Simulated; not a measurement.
# Bi3AsTe4 (Bi on 75 % of the As sites, one arrangement): spectral function in the small cell's zone, part 3 of 3

How much of the parent's band structure survives the second element in Bi3AsTe4 (Bi on 75 % of the As sites, one arrangement)? Spin–orbit coupling is left out of the bands unless a step names it.

DFT, r2SCAN, plane-wave PAW, default files, scalar-relativistic.

So far. Step 3 (Effective bands): The largest force component on a free atom is 0.000 eV/Å, so the atoms are at rest for these settings too. At the Fermi level the DOS is 8.65 states/eV a cell, and on the broadened curves Bi 6p holds 57 % of the total there.

The structure was built from a prototype and need not be the compound's stable phase.

## Step 4: Another try

In this try the input is made faulty on purpose, to show what that does.

This step: DFT, r2SCAN, plane-wave PAW, default files, scalar-relativistic; changed: scf.max_iter = 5.

Input file input.yaml:

```yaml
crystal:
  lattice:
    - [0.0, -6.3363335, -6.3363335]
    - [6.3363335, 6.3363335, 0.0]
    - [6.3363335, 0.0, 6.3363335]
  atoms:
    - { symbol: Te, position: [0.25, 0.25, 0.25] }
    - { symbol: Te, position: [0.25, 0.75, 0.25] }
    - { symbol: Te, position: [0.25, 0.25, 0.75] }
    - { symbol: Te, position: [0.25, 0.75, 0.75] }
    - { symbol: Te, position: [0.75, 0.25, 0.25] }
    - { symbol: Te, position: [0.75, 0.75, 0.25] }
    - { symbol: Te, position: [0.75, 0.25, 0.75] }
    - { symbol: Te, position: [0.75, 0.75, 0.75] }
    - { symbol: As, position: [0.5, 0.0, 0.0] }
    - { symbol: Bi, position: [0.5, 0.5, 0.0] }
    - { symbol: Bi, position: [0.5, 0.0, 0.5] }
    - { symbol: Bi, position: [0.5, 0.5, 0.5] }
    - { symbol: Bi, position: [0.0, 0.0, 0.0] }
    - { symbol: Bi, position: [0.0, 0.5, 0.0] }
    - { symbol: Bi, position: [0.0, 0.0, 0.5] }
    - { symbol: As, position: [0.0, 0.5, 0.5] }
kpoints:
  mp_grid: { grid: [4, 4, 4] }
scf:
  occupations: { method: fermi_dirac, width: 0.05 }
  n_extra_bands: 25
  max_iter: 5
hamiltonian:
  xc: r2scan
  pseudopotentials: { kind: paw }
output:
  forces: true
  stress: true
  eigenstates:
    kpoints:
      - [0.0, 0.0, 0.0]
      - [-0.25, 0.25, 0.0]
      - [-0.5, 0.5, 0.0]
      - [0.25, -0.25, 0.0]
      - [-0.125, 0.125, 0.25]
      - [-0.25, 0.25, 0.5]
      # [... 9 more points ...]
      - [0.0, -0.5, 0.5]
      - [0.0, 0.25, 0.25]
    e_range: [-9.0, 4.0]
    unfold: { supercell_matrix: [[-2, 0, 0], [0, 0, 2], [0, 2, 0]] }
```

The run is started by

```bash
$ dft run input.yaml --threads 4 --pin off --max-ram 14336MiB --backend cpu --events-out ev --progress --plain --runs-dir out
```

Numbers of over 12 decimals in the logs are rounded to 6 here.

What it wrote:

```text
scf.n_extra_bands = 25 over 124 filled bands (N_el = 248.0): the run solves 149 bands
Engine: dft, aarch64-unknown-linux-gnu
Pseudopotentials: kind: paw
Pseudopotential: Te, paw, valence charge 16, recommended cutoff 500 eV (meta_gga), Te.paw
Pseudopotential: As, paw, valence charge 15, recommended cutoff 500 eV (meta_gga), As.paw
Pseudopotential: Bi, paw, valence charge 15, recommended cutoff 500 eV (meta_gga), Bi.paw
Functional definition: r2SCAN
  parameter k0 = 0.174
  parameter k1 = 0.065
  parameter a1 = 4.9479
  exchange = r2scan_x(k0 = k0, k1 = k1, a1 = a1)
  correlation = r2scan_c
Crystal: 16 atoms, lattice volume = 508.796 Å³
Basis set: ecut = 500 eV, 12939 PW (Γ), exchange–correlation on 288×288×288 points (64 copies of the dense FFT grid, shifted against one another)
Bands: 149, of which v1, the nominal top of the filled ones, is band 124 counted from 1 (123 counted from 0)
Symmetry: 96 space group operations
Space group: Pm-3m (ITA 221), of the structure as read, at distance tolerance 8.0e-5 Å
k-points: 8 of 64
Non-local potential: Te, projectors of the file, l = 0: 2, l = 1: 2, l = 2: 2, l = 3: 2
Non-local potential: As, projectors of the file, l = 0: 2, l = 1: 2, l = 2: 3, l = 3: 1
Non-local potential: Bi, projectors of the file, l = 0: 2, l = 1: 2, l = 2: 2, l = 3: 2
PAW form: soft (Blöchl's): semilocal exchange-correlation on the pseudo side does not see the compensation charge
PAW frozen core: Te, regenerated for the run's functional (the file was generated under x = pbe(κ = 0.804, μ = 0.219515), c = pbe(β = 0.066725))
PAW frozen core: As, regenerated for the run's functional (the file was generated under x = pbe(κ = 0.804, μ = 0.219515), c = pbe(β = 0.066725))
PAW frozen core: Bi, regenerated for the run's functional (the file was generated under x = pbe(κ = 0.804, μ = 0.219515), c = pbe(β = 0.066725))
PAW one-centre angular grid: Te, 590 points (default); XC on 160 Gauss nodes
PAW one-centre angular grid: As, 590 points (default); XC on 160 Gauss nodes
PAW one-centre angular grid: Bi, 590 points (default); XC on 160 Gauss nodes
Initial density: superposition of atomic densities (neutral atoms: chi_scale 0, normalization atom), corrected by the library's trained network
Initial wavefunctions: pseudopotential atomic-orbital guess
Functional: x = r2scan, c = r2scan; τ floored in thin density (d = 2e-4 eV/Å³)
SCF iter   1: F=—  HF=-140153.502094 eV  |F-HF|=—  |Δ(HF+E_count)|=         —  Δρ=3.04e-3  dr2=6.70e-2  dr2_τ=4.19e-3  ethr=1.77e-3  ⟨swp⟩=6.2  Hψ=4743  notcnv=0  defer=11
preconditioner: auto → LDOS  [metal: Δε(μ)=0.126 eV  Ē_g=8.787 eV  σ=0.050 eV  W_gap=0.48  n_scr=112 (ndim 8)  ℏωp=15.4 eV  f_vac=0.011  D(μ)=8.59/eV (n_scr^D=58)  β→1.0]
SCF iter   2: F=—  HF=-140153.563621 eV  |F-HF|=—  |Δ(HF+E_count)|=   6.15e-2  Δρ=1.28e-3  dr2=1.40e-2  dr2_τ=3.41e-4  ethr=2.70e-5  ⟨swp⟩=2.8  Hψ=2208  notcnv=0  defer=91
SCF iter   3: F=—  HF=-140153.558062 eV  |F-HF|=—  |Δ(HF+E_count)|=   5.56e-3  Δρ=3.90e-4  dr2=1.41e-3  dr2_τ=1.64e-5  ethr=5.64e-6  ⟨swp⟩=9.4  Hψ=8817  notcnv=0
SCF iter   4: F=—  HF=-140153.558068 eV  |F-HF|=—  |Δ(HF+E_count)|=   6.61e-6  Δρ=1.22e-4  dr2=1.39e-4  dr2_τ=4.16e-6  ethr=5.68e-7  ⟨swp⟩=4.0  Hψ=5482  notcnv=0
SCF iter   5: F=—  HF=-140153.558065 eV  |F-HF|=—  |Δ(HF+E_count)|=   3.81e-6  Δρ=3.46e-5  dr2=4.47e-6  dr2_τ=1.46e-7  ethr=5.60e-8  ⟨swp⟩=3.8  Hψ=3882  notcnv=0
Error: did not converge after 5 iterations: dr2 = 4.47e-6 (threshold 1.00e-7), under the density mixer `msr1`, which `scf.mixing.algorithm: auto` chose by the deck's other keys (type `scf.mixing.algorithm: msr1` to keep it); raise `scf.max_iter`, which need not help a stalled SCF, or adjust the mixing (`scf.mixing`) or, under a smearing, its width (`scf.occupations.width`, in either direction: another width is another result); this SCF holds its density and magnetisation to the symmetry operations that it keeps, and cannot end on a state that breaks one of them: if the state sought breaks one, re-run with `crystal.symmetry.detect: [rest of the remark cut]
```

Wall time 20 s (4 threads of Arm Neoverse V1, shared host); peak memory 3.4 GiB.

Residual by cycle:

cycle, log10 residual and a bar from the least value:
```
        1       -1.2 ##############################
        2       -1.9 #########################
        3       -2.9 ##################
        4       -3.9 ###########
        5       -5.3
```

The run stopped without converging, so none of its numbers is a property of the system.

After 5 cycles the residual stands at 4.5e-6. The cap of 5 cycles in the input ended the loop.

The program's message: “Error: did not converge after 5 iterations: dr2 = 4.47e-6 (threshold 1.00e-7), under the density mixer `msr1`, which `scf.mixing.algorithm: auto` chose by the deck's other keys (type `scf.mixing.algor …”

The fault put into the input: too few SCF iterations (scf.max_iter = 5).

## Step 5: Summary of results

| Item | Value |
| --- | --- |
| least gap of the main run, on its meshes and path | under 0.05 eV or none |
| weight of the stored levels near the edges (6 eV each way at most) held by levels of under half a state | 22 %, in 7.1 levels a point |
| strongest listed peak within 13 eV of the zero, at 1486.7 eV | 3.8 eV binding, mostly Te 5p |
| strongest listed peak within 13 eV of the zero, at 21.2 eV | 3.8 eV binding, mostly Te 5p |

What this shows: In Bi3AsTe4 (Bi on 75 % of the As sites, one arrangement), 69 % of the unfolded weight of the stored levels near the edges (6 eV each way at most) lies in levels of weight 0.8 or more, which follow one band of the small cell, and 22 % in levels under 0.5; close or degenerate levels can share a band's weight without a visible splitting, and the cell has no clear gap on its mesh. At 21.2 eV the valence spectrum has its highest listed peaks within 10.8 eV at 2.2 eV (Te 5p), 2.5 eV (Te 5p), 3.2 eV (Te 5p), 3.8 eV (Te 5p) and 4.2 eV (Te 5p). At 1486.7 eV the valence spectrum has its highest listed peaks within 25.4 eV at 2.2 eV (Te 5p), 2.5 eV (Te 5p), 3.2 eV (Te 5p), 3.8 eV (Te 5p) and 24.1 eV (Bi 5d). The shell named is the one with most of the intensity, cross sections included, not always the one with most states there. Semilocal functionals put filled localised shells such as Bi 5d too near the top of the filled states. Runs of this task that aren't shown: a run on the same cell and settings as one shown. Spin–orbit coupling is left out, which matters for the heavy atoms here. Point labels of the unfolded spectra are those of the small cell's ideal zone; band tables of other cells use their own zones, and a strained cell shifts the points a little. One cell of 16 atoms and one direction of each star were sampled; over many such cells the split levels would merge into broadened bands.

[Logs are printed without paths, hosts, clocks, repeated set-up lines and the standing remarks that a program may print on its own settings, such as how far it seeks lower states.]

[Hosts, paths, dates, database ids (printed as entryN), source tags and the programs' standing remarks are cut or masked in the printed files.]

[Maps of the electrostatic potential energy from the program leave out the sawtooth potential of an applied field or a dipole correction, so their vacuum need not be flat; work functions include it.]
